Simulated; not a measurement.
# λ, α²F and ρ(T) of Pd(111) film of 3 layers, part 2 of 4

Wanted: the electron–phonon coupling λ, α²F(ω) and the phonon-limited resistivity of Pd(111) film of 3 layers, on meshes from cheap to dear.

DFT LDA, scalar-relativistic, plane waves, PAW.

So far: Set-up; Relaxing cell and atoms.

### 3. Tight relaxation

Phonons are second derivatives about the minimum, so the remaining forces must be small: the thresholds are tightened.

Contents of input.yaml:

```yaml
crystal:
  lattice:
    - [2.6438941445, -2.7747e-06, 0.0]
    - [-1.3219446693, 2.2896808814, 0.0]
    - [0.0, 0.0, 32.7835731424]
  atoms:
    - { symbol: Pd, position: [0.0, 0.0, 0.1668538179] }
    - { symbol: Pd, position: [0.3333333333, 0.6666666667, 0.2362736657] }
    - { symbol: Pd, position: [0.6666666667, 0.3333333333, 0.3056935135] }
  periodic: [true, true, false]
kpoints:
  mp_grid: { grid: [12, 12, 1] }
hamiltonian:
  xc: lda
scf:
  occupations: { method: methfessel_paxton, width: 0.2 }
output:
  forces: true
  stress: true
  eigenvalues: true
  write_density: true
  write_potential: true
  elf: true
  volumetric_format: npy
relax:
  adjacent_minimum: "off"
  f_tol: 0.001
  max_steps: 60
  cell: { stress_2d_tol: 0.002 }
```

Started as:

```bash
$ dft run input.yaml --threads 4 --pin off --max-ram 16384MiB --backend cpu --events-out ev --progress --plain --runs-dir out
```

Numbers of over 12 decimals in the logs are rounded to 6 here.

Log:

```text
[the first part of the log is left out]
  E_paw        = -10869.042045  (= ΣΔE_a)
  E_vpaw       = -996.831487  (= ΣTr[D̂ρ^β])
  E_aug_tail   = 0.000565  (compensation charges beyond the density's cutoff)
  E_ewald      = 123374.997072
  E_core_change = 2.042201  (= ΣΔE_core)
  E_smearing   = -0.005338  (= −TS)
  E_closure    = -0.000000  (closes the sum)
  Σ components = -20532.307411   (vs F -20532.307411, Δ=0.00e0)
--- Forces (eV/Å), atoms counted from 1 ---
  atom   1  Pd     0.00000000    -0.00000000    -0.00001694
  atom   2  Pd     0.00000000    -0.00000000     0.00000000
  atom   3  Pd    -0.00000000     0.00000000     0.00001694
  max |Σ_I F_I| component: 4.63e-18 eV/Å
--- 2D stress c σ (N/m, compression-positive) ---
       -0.000096       0.000000       0.000000
        0.000000      -0.000096      -0.000000
        0.000000      -0.000000      -0.000000
  P = ½ c Tr σ = -0.0001 N/m
--- Band table (eV; the first three rows and the last of 19) ---
[...]
--- Relaxed structure (4 steps of the walk, 4 accepted, 1 SCFs on fresh bases) ---
[...]
cell:  # Å, volume = 198.4173 Å³
    - [2.643603, -2.7743884537798467e-6, 0]
    - [-1.321799, 2.289429, 0]
    - [0, 0, 32.7835731424]
  atoms:
    - { symbol: Pd, position: [0, 0, 0.166865] }
    - { symbol: Pd, position: [0.333333, 0.666667, 0.236274] }
    - { symbol: Pd, position: [0.666667, 0.333333, 0.305682] }
```

The job ended after 13 s (4 threads of Arm Neoverse V1, shared host; peak memory 0.52 GiB).

Little changed from the start: no atom moved by 0.005 Å and no cell edge by 0.1 %.

Valence density in the ca plane at fractional y = 0.000, with atoms of Pd within 0.2 Å of it. It is the smooth field of the valence electrons, not physical close to the nuclei.

Ten steps, logarithmic in the rise over the least value, from '0' (0 e/Å³) to '9' (13 e/Å³), each cell a mean:
```
00000000000137998532222111222110000000000000
00000000000125786422333222233210000000000000
00000000000013454223454322354320000000000000
00000000000012222223565323465421000000000000
00000000000012333223455322455320000000000000
00000000000024665322343222343210000000000000
00000000000136898522222211222210000000000000
00000000000137999632222111222110000000000000
```
Columns run along c (16.0 Å, from fractional 0.00 to 0.49 of the cell), rows up along a (2.6 Å). Atoms in or near the plane, at fractional coordinates: Pd at (0.17, 0.00).

ELF in the ca plane at fractional y = 0.000, with atoms of Pd within 0.2 Å of it. It is the smooth field of the valence electrons, not physical close to the nuclei.

Ten even steps from '0' (0.00) to '9' (0.52), each cell a mean:
```
00000000011259979744443333344432100000000000
00000000001247999533444333344432100000000000
00000000001234665434676433566532110000000000
00000000001234443334787434688642110000000000
00000000001234444334676434577532110000000000
00000000001236887433455333455432100000000000
00000000011248999743343333344432100000000000
00000000011259759844443323344432100000000000
```
Columns run along c (16.0 Å, from fractional 0.00 to 0.49 of the cell), rows up along a (2.6 Å). Atoms in or near the plane, at fractional coordinates: Pd at (0.17, 0.00).

Electrostatic potential energy in the ca plane at fractional y = 0.000, with atoms of Pd within 0.2 Å of it. With pseudopotentials it is smooth inside the atoms' cores, unlike the true potential.

Ten even steps from '0' (-45 eV) to '9' (0 eV), each cell a mean:
```
99999999999972000489888999988999999999999999
99999999999984102688877899877899999999999999
99999999999998656888645888645799999999999999
99999999999999888997423788523689999999999999
99999999999998778898534788634789999999999999
99999999999986324788767898766899999999999999
99999999999973000589888999888999999999999999
99999999999961000389989999999999999999999999
```
Columns run along c (16.0 Å, from fractional 0.00 to 0.49 of the cell; values clipped at the 3rd and 97th percentile), rows up along a (2.6 Å). Atoms in or near the plane, at fractional coordinates: Pd at (0.17, 0.00).

### 4. Lattice stability: q 2×2×1, k 8×8×1

Before any scattering is computed, the phonons show whether the structure is a minimum.

Contents of input.yaml:

```yaml
crystal:
  lattice:
    - [2.6436031645, -2.7744e-06, 0.0]
    - [-1.3217991796, 2.2894288852, 0.0]
    - [0.0, 0.0, 32.7835731424]
  atoms:
    - { symbol: Pd, position: [0.0, 0.0, 0.1668653671] }
    - { symbol: Pd, position: [0.3333333333, 0.6666666667, 0.2362736657] }
    - { symbol: Pd, position: [0.6666666667, 0.3333333333, 0.3056819643] }
  periodic: [true, true, false]
kpoints:
  mp_grid: { grid: [8, 8, 1] }
hamiltonian:
  xc: lda
scf:
  occupations: { method: methfessel_paxton, width: 0.2 }
output:
  eigenvalues: true
phonons:
  method: dfpt
  qmesh: [2, 2, 1]
  temperatures: { t_max: 1000, t_step: 50 }
  qpath:
    path:
      - [0.0, 0.0, 0.0]
      - [0.5, 0.0, 0.0]
      - [0.33333333, 0.33333333, 0.0]
      - [0.0, 0.0, 0.0]
    npoints: 10
```

Log:

```text
Warning: crystal.symmetry: narrowed to the stabiliser of the run's FFT grids — unitary ops 12 → 6. A phonons.method: dfpt run fills in the rows of the dynamical matrix that it does not solve by its symmetry operations, which is exact only for operations that map its FFT grids onto themselves: filled in by any other, the frequencies could depend on the order in which like atoms are typed, or, by more than the grids' own error, on where the crystal sits among the grids' points. Excluded: 6 operations. The run can therefore solve more perturbations, solve them on more k-points, or both, and cost more. [rest of the remark cut]
[...]
Crystal: 3 atoms, lattice volume = 198.417 Å³
Basis set: ecut = 420 eV, 3955 PW (Γ), exchange–correlation on 36×36×450 points (8 copies of the dense FFT grid, shifted against one another)
Bands: 33, of which v1, the nominal top of the filled ones, is band 27 counted from 1 (26 counted from 0)
Symmetry: 12 space group operations
k-points: 10 of 64 (irreducible under 6 space group operations, time reversal used)
[...]
SCF iter   1: F=—  HF=-20532.333703 eV  |F-HF|=—  |Δ(HF+E_count)|=         —  Δρ=1.13e-2  dr2=7.41e-1  ethr=1.77e-3  ⟨swp⟩=16.3  Hψ=2744  notcnv=0
[...]
SCF iter  13: F=-20532.275437 eV  HF=-20532.275437 eV  |F-HF|=2.91e-10  |Δ(HF+E_count)|=   2.29e-9  S|Δr|=    0.00e0  Δρ=3.92e-8  dr2=1.79e-12  ethr=1.00e-12  ⟨swp⟩=22.7  Hψ=3056  notcnv=0
SCF 1 converged in 13 iterations: F = -20532.275437 eV  dr2 = 1.79e-12
[...]
phonons: the bands overlap, so this run is a metal and interpolates without the dipole-dipole term. If the crystal is really an insulator or semiconductor, its LO-TO splitting is missing
NSCF: frozen V_eff on 10 k-points
[...]
DFPT response loops at q = (0, 0, 0) (fractional): preconditioner auto → none (partly filled bands, converged f_vac=0.745); β = 0.50; Broyden in place of MSR1
[...]
SCF converged after 13 iterations
Stability not checked: this state was not tested for a lower state beside it, because cold or Methfessel-Paxton smearing, or corrected tetrahedra, fill the levels in a way that the test cannot read (fill_not_monotonic; see scf.lower_state_search)
Free energy (F): -20532.275437 eV
[...]
Internal energy: -20532.269931 eV  (E = F + TS)
E sigma→0 (E₀):  -20532.274061 eV
Entropy (-TS):   -0.005507 eV (-1.836 meV/atom)
Fermi energy:    -5.902370 eV
Step filling:    the computed levels leave a gap of 0.0068 eV = 0.0 smearing widths at the electron count; against every level under it full and every level over it empty, smearing changes F+E_penalty+E_count by -1.531 meV and its σ→0 estimate by -0.155 meV
[...]
--- Band table (eV; the first three rows and the last of 10) ---
  k-point 0: bands = [... 23 lower, -6.9786, -6.9786, -6.3980, -6.3980, -6.0620, -5.9479, -5.9479, -4.7324, ... 2 higher]
  k-point 1: bands = [... 23 lower, -7.3970, -7.1637, -7.1347, -6.5999, -6.4422, -5.9467, -4.9336, -3.1966, ... 2 higher]
  k-point 2: bands = [... 23 lower, -7.5598, -7.1646, -7.0055, -6.5530, -6.1310, -5.9605, -3.5305, -0.9650, ... 2 higher]
  k-point 9: bands = [... 23 lower, -7.0853, -6.3052, -6.3027, -5.9984, -0.0571, 0.4742, 1.1651, 2.6651, ... 2 higher]
--- Phonons (Γ-DFPT): 6 representative perturbations + reference (Σ response iterations 42) ---
  ASR residual: 1.335e-4 → 0.000e0 eV/Å²; symmetrization residual: 7.690e-5 eV/Å²
  The last average, over the group as it would stand without the narrowing to the FFT grids, took up to 1.808e-5 eV/Å² of the zone centre's force constants
  ASR residual per site (eV/Å²): 9.39e-5 1.33e-4 8.64e-5
  Γ frequencies (cm⁻¹): 0.00 0.00 0.00 30.27 30.27 84.47 84.47 121.28 212.27
--- Phonons (arbitrary-q DFPT): 2 irreducible q on the 2×2×1 mesh ---
  q = [0.0000, 0.0000, 0.0000] (star 1, of the zone-centre solve; hermiticity 1.31e-5, symmetrization 2.76e-6, taken by the last average 1.54e-6): -0.00 0.00 0.00 30.27 30.27 84.47 84.47 121.28 212.27
  q = [0.0000, -0.5000, 0.0000] (star 3, 9 solved perturbations in 267 linear systems a pass and spin channel, the states on 34 of 64 k-point pairs; hermiticity 2.56e-6, symmetrization 7.90e-7, taken by the last average 7.22e-7): 88.96 91.23 137.40 140.57 151.91 164.08 226.98 232.44 258.01
  sum rule: each row above includes the acoustic sum rule's correction from the zone centre's row sums; it moved no ω² by more than (0.58 cm⁻¹)²
  mesh force constants: q→R imaginary residual 1.05e-17; ASR residual 1.335e-4 → 0.000e0 eV/Å²; symmetrization residual 1.421e-14 eV/Å²
  interpolated dispersion: 31 rows × 9 modes
  density of states and harmonic sums: on the 28×28×1 q-mesh, interpolated from the force constants of a 2×2×1 supercell (no non-analytic term)
  largest difference from the sums on the solved wave vectors: F 9.98e-2 eV, S 1.58e-4 and C_V 5.77e-5 eV/K
  zero-point energy: 0.082393 eV/cell   skipped modes (ω ≤ 0): 11, of them read as no rigid motion or as one in doubt: 8 (7.653e-2 modes/cell left out, lowest -18.12 cm⁻¹)   left out of the sums: 8.93e-3 of the cell's modes: C_V's classical limit lies that fraction below 3 k_B per atom; for a crystal, a wire or a layer, F and S can be off by more, and a phonons.interpolated_qmesh denser along its periods is the remedy for the sampling
```

Elapsed: 1.7 min, on 4 threads; peak memory 0.9 GiB.

Numbers from this step:

| Quantity | Value |
| --- | --- |
| zero point energy | 0.08239 eV/cell |
| share of imaginary modes in the plain interpolation between solved wavevectors | 0.0091 |
| highest frequency, solved or plainly interpolated | 258.0 cm⁻¹ |

Solved on the 2×2×1 mesh alone; all other wavevectors are interpolated. Phonon branches along the path, in cm⁻¹:

```csv
point,branch 1,branch 2,branch 3,branch 4,branch 5,branch 6,branch 7,branch 8,branch 9
Γ,0,0,0,30,30,84,84,121,212
halfway,36,96,103,108,130,154,163,192,199
M,89,91,137,141,152,164,227,232,258
halfway,90,91,141,162,169,188,221,226,250
K,93,93,133,197,197,202,211,228,228
halfway,43,106,120,123,138,168,176,198,204
Γ,0,0,0,30,30,84,84,121,212
```

The phonon branches as a text plot (rows in cm⁻¹):

```
    252 |               *************
    241 |                            ***   ****
    229 |             **  **********    ***    ***
    218 |*          ******        *******  *********            *
    206 | ********  ****             *****************   *******
    195 |         **                * *********   *******
    183 |           **            ** ***   **  ***    ***
    172 |       **             *** **        **   ****
    160 |         ************* ****           ***
    149 |     **  **  **  *********            *****  *****
    137 |       **  **  ***********************   ****
    126 |*****    **  ****                          *************
    114 |     ****  **                              *****
    103 |   **************                   ****************
     91 | **********      *******************                ***
     80 |*  **  **        **                 **          ****   *
     69 |   ****        **                     ***
     57 |   ****      **                          **       *****
     46 | ****      **                              **     *****
     34 |***      **                                  ***    ****
     23 | **    **                                           ***
     11 |                                                **
      0 |*    **                                                *
    -12 | ****                                             *****
         Γ                   M           K                      Γ
```

Among the solved wavevectors the lowest mode, translations apart, is 30.3 cm⁻¹, so these are real on this k mesh.

### 5. Electron–phonon run: q 2×2×1, k 8×8×1, scattering 12×12×1

A first run on coarse meshes.

Edit input.yaml of step 4 so:

```diff
@@ -29 +29,5 @@
     npoints: 10
+  electrical_resistivity:
+    mesh: [12, 12, 1]
+    temperatures: [20.0, 50.0, 77.0, 100.0, 150.0, 200.0, 300.0, 400.0, 600.0, 800.0]
+  electron_occupations: "off"
```

Log:

```text
[the first part of the log is left out]
  E_nonlocal   = 669.357586
  E_hartree    = 132374.579804
  E_xc         = -502.776204
  E_vxc        = -633.650439  (∫ρ·V_xc dr)
  E_paw        = -10869.105502  (= ΣΔE_a)
  E_vpaw       = -996.926955  (= ΣTr[D̂ρ^β])
  E_aug_tail   = 0.000565  (compensation charges beyond the density's cutoff)
  E_ewald      = 123374.997072
  E_core_change = 2.042201  (= ΣΔE_core)
  E_smearing   = -0.005507  (= −TS)
  E_closure    = 0.000000  (closes the sum)
  Σ components = -20532.275437   (vs F -20532.275437, Δ=0.00e0)
--- Band table (eV; the first three rows and the last of 10) ---
  k-point 0: bands = ["-90.0482", "-89.7118", "-89.7105", "-55.7882", "-55.6249", "-55.6249", "-55.3637", "-55.3637", "-55.3623", "-55.3623", "-55.2472", "-55.1967", "-12.9029", "-11.5957", "-11.5510", "-9.2605", "-8.9297", "-8.9297", "-8.6472", "-8.6472", "-8.5607", "-8.5607", "-8.5459", "-6.9786", "-6.9786", "-6.3980", "-6.3980", "-6.0620", "-5.9479", "-5.9479", "-4.7324", "-0.2088", "-0.0413"]
  k-point 1: bands = ["-90.0387", "-89.7025", "-89.7014", "-55.7756", "-55.6996", "-55.6428", "-55.4352", "-55.4330", "-55.3812", "-55.3793", "-55.2350", "-55.1929", "-12.3692", "-11.1202", "-11.0677", "-9.2649", "-9.2289", "-9.0609", "-8.7122", "-8.5745", "-8.5524", "-8.3217", "-8.1782", "-7.3970", "-7.1637", "-7.1347", "-6.5999", "-6.4422", "-5.9467", "-4.9336", "-3.1966", "0.2037", "0.4384"]
  k-point 2: bands = ["-90.0159", "-89.6799", "-89.6792", "-55.8755", "-55.7570", "-55.6856", "-55.6085", "-55.5854", "-55.4231", "-55.4203", "-55.2089", "-55.1842", "-11.3393", "-10.7668", "-10.3784", "-9.9929", "-9.3471", "-9.1351", "-8.4557", "-8.2028", "-8.0621", "-7.8989", "-7.5649", "-7.5598", "-7.1646", "-7.0055", "-6.5530", "-6.1310", "-5.9605", "-3.5305", "-0.9650", "1.3943", "1.8555"]
  k-point 9: bands = ["-89.9767", "-89.6412", "-89.6412", "-56.0307", "-55.9013", "-55.8015", "-55.7606", "-55.6718", "-55.6309", "-55.5869", "-55.1701", "-55.1667", "-10.5142", "-10.1951", "-10.1576", "-9.8771", "-9.4053", "-9.0657", "-8.8261", "-8.4401", "-8.1215", "-7.9648", "-7.5660", "-7.0853", "-6.3052", "-6.3027", "-5.9984", "-0.0571", "0.4742", "1.1651", "2.6651", "3.3234", "3.7351"]
--- Phonons (Γ-DFPT): 6 representative perturbations + reference (Σ response iterations 37) ---
  ASR residual: 3.587e-5 → 0.000e0 eV/Å²; symmetrization residual: 2.969e-7 eV/Å²
  The last average, over the group as it would stand without the narrowing to the FFT grids, took up to 1.741e-7 eV/Å² of the zone centre's force constants
  ASR residual per site (eV/Å²): 2.95e-5 3.59e-5 2.96e-5
  Γ frequencies (cm⁻¹): 0.00 0.00 0.00 30.28 30.28 84.47 84.47 121.27 212.27
--- Phonons (arbitrary-q DFPT): 2 irreducible q on the 2×2×1 mesh ---
  q = [0.0000, 0.0000, 0.0000] (star 1, of the zone-centre solve; hermiticity 4.57e-8, symmetrization 1.26e-8, taken by the last average 1.48e-8): -0.00 0.00 0.00 30.28 30.28 84.47 84.47 121.27 212.27
  q = [0.0000, -0.5000, 0.0000] (star 3, 9 solved perturbations in 267 linear systems a pass and spin channel, the states on 34 of 64 k-point pairs; hermiticity 2.59e-8, symmetrization 5.54e-9, taken by the last average 7.04e-9): 88.95 91.22 137.40 140.57 151.91 164.08 226.98 232.44 258.01
  sum rule: each row above includes the acoustic sum rule's correction from the zone centre's row sums; it moved no ω² by more than (0.30 cm⁻¹)²
  mesh force constants: q→R imaginary residual 1.05e-17; ASR residual 3.587e-5 → 0.000e0 eV/Å²; symmetrization residual 1.243e-14 eV/Å²
  interpolated dispersion: 31 rows × 9 modes
  density of states and harmonic sums: on the 28×28×1 q-mesh, interpolated from the force constants of a 2×2×1 supercell (no non-analytic term)
  largest difference from the sums on the solved wave vectors: F 9.98e-2 eV, S 1.58e-4 and C_V 5.77e-5 eV/K
  zero-point energy: 0.082393 eV/cell   skipped modes (ω ≤ 0): 11, of them read as no rigid motion or as one in doubt: 8 (7.653e-2 modes/cell left out, lowest -18.12 cm⁻¹)   left out of the sums: 8.93e-3 of the cell's modes: C_V's classical limit lies that fraction below 3 k_B per atom; for a crystal, a wire or a layer, F and S can be off by more, and a phonons.interpolated_qmesh denser along its periods is the remedy for the sampling
Error: electrical resistivity: the mode of lowest frequency at the wavevector [0.0000, 0.0833, 0.0000] is imaginary, -17.97 cm⁻¹ (written negative): every mode at the wavevectors of the force constants' own supercell is real, and this one is interpolated between them; take force constants of more repeats (phonons.supercell, under dfpt phonons.qmesh), or, with a block electrical_resistivity or superconductivity, name a file of force constants under which the crystal is stable (phonons.electron_phonon_force_constants)
The harmonic force constants that this run solved are whole in <dir>
```

The job ended after 95 s (4 threads; peak memory 0.91 GiB).

The run ended with an error.

The program's message: “electrical resistivity: the mode of lowest frequency at the wavevector [0.0000, 0.0833, 0.0000] is imaginary, -17.97 cm⁻¹ (written negative): every mode at the wavevectors of the force constants' own …”

The run stops because a mode is imaginary on the scattering mesh, where no scattering rate is defined; denser k meshes, other smearings and, between solved wavevectors, finer q meshes show whether the instability is real.

(Continued in part 3 of 4.)

[Logs are printed without paths, hosts, clocks, repeated set-up lines and the standing remarks that a program may print on its own settings, such as how far it seeks lower states.]

[Hosts, paths, dates, database ids (printed as entryN), source tags and the programs' standing remarks are cut or masked in the printed files.]
